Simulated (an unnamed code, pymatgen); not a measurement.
# From a powder pattern to the unit cell

A single-phase powder gives the lines below with Mo Kα (mean) X-rays, λ = 0.71073 Å. It contains Pb, Fe, C and B. Its calculated density is 7.75 g/cm³.

The pattern is calculated, not measured: kinematic powder X-ray diffraction, neutral independent atoms without anomalous dispersion, Lorentz-polarisation factor of an unpolarised beam without monochromator (pymatgen; isotropic B of 0.86 Å² (Pb), 1.25 Å² (Fe), 1.4 Å² (C) and 2.09 Å² (B)). Listed are lines of intensity 0.1 or more between 2° and 35°.

```tsv
2θ (°)	I
4.405	100.0
8.816	70.5
13.241	15.8
16.413	34.0
17.002	93.9
17.686	19.4
18.660	40.2
21.146	51.9
22.157	1.9
24.218	20.7
26.663	4.8
27.699	21.2
28.628	13.8
28.979	7.3
30.010	16.3
31.212	1.4
31.470	8.9
31.661	7.3
33.175	3.9
33.483	10.9
33.851	13.7
34.393	6.0
```

Find the lattice, the cell and the symmetry.

The lines index on hexagonal axes, where 1/d² = 4(h² + hk + k²)/(3a²) + l²/c². Least squares over the listed lines gives 4/(3a²) = 0.161341 and 1/c² = 0.011695 Å⁻².

| 2θ (°) | 1/d² obs | hkl | 1/d² calc |
| --- | --- | --- | --- |
| 4.405 | 0.01170 | 001 | 0.01170 |
| 8.816 | 0.04678 | 002 | 0.04678 |
| 13.241 | 0.10526 | 003 | 0.10526 |
| 16.413 | 0.16134 | 100 | 0.16134 |
| 17.002 | 0.17304 | 101 | 0.17304 |
| 17.686 | 0.18713 | 004 | 0.18713 |
| 18.660 | 0.20813 | 102 | 0.20812 |
| 21.146 | 0.26660 | 103 | 0.26660 |
| 22.157 | 0.29238 | 005 | 0.29238 |
| 24.218 | 0.34845 | 104 | 0.34847 |
| 26.663 | 0.42103 | 006 | 0.42103 |
| 27.699 | 0.45373 | 105 | 0.45373 |
| 28.628 | 0.48403 | 110 | 0.48402 |
| 28.979 | 0.49572 | 111 | 0.49572 |
| 30.010 | 0.53079 | 112 | 0.53080 |
| 31.212 | 0.57309 | 007 | 0.57307 |
| 31.470 | 0.58236 | 106 | 0.58237 |
| 31.661 | 0.58927 | 113 | 0.58928 |
| 33.175 | 0.64536 | 200 | 0.64536 |
| 33.483 | 0.65705 | 201 | 0.65706 |
| 33.851 | 0.67115 | 114 | 0.67115 |
| 34.393 | 0.69216 | 202 | 0.69214 |

Cell: a = 2.8747 Å, c = 9.2468 Å; volume 66.2 Å³.

In the true structure no condition holds for general hkl: the lattice is primitive. The space group sets no further condition on zones or rows. Absences alone leave P3, P-3, P312, P321, P3m1, P31m, P-31m, P-3m1, P6, P-6, P6/m, P622, P6mm, P-6m2, P-62m and P6/mmm; intensities must choose among them.

The cell's mass is ρV/1.6605 = 309 u, which 1 × FeB2PbC2 (308.69 u each) matches.

Structure used (FeB2PbC2, P-6m2 (no. 187)):

| site | atom | x | y | z |
| --- | --- | --- | --- | --- |
| 1f | Pb | 2/3 | 1/3 | 1/2 |
| 1a | Fe | 0 | 0 | 0 |
| 2g | C | 0 | 0 | 0.2132 |
| 2i | B | 2/3 | 1/3 | 0.2029 |

The structure is made up (other elements in a known structure type) and was relaxed with DFT (PBE) in that symmetry; it need not be stable.

Measured cost of the runs behind these results (FeB2PbC2), all on 4 threads of Arm Neoverse V2, shared host:

| program | run | level | atoms | k-mesh | cutoff | wall time |
| --- | --- | --- | --- | --- | --- | --- |
| pymatgen | X-ray powder pattern | – | – | – | – | 1.2 s |
| unnamed code | cell relaxation | PBE, spin-polarised | 6 | 10×10×4 | 420 eV | 58 s |

[Logs are printed without paths, hosts, clocks, repeated set-up lines and the standing remarks that a program may print on its own settings, such as how far it seeks lower states.]

[A formula made up here can match a known compound.]
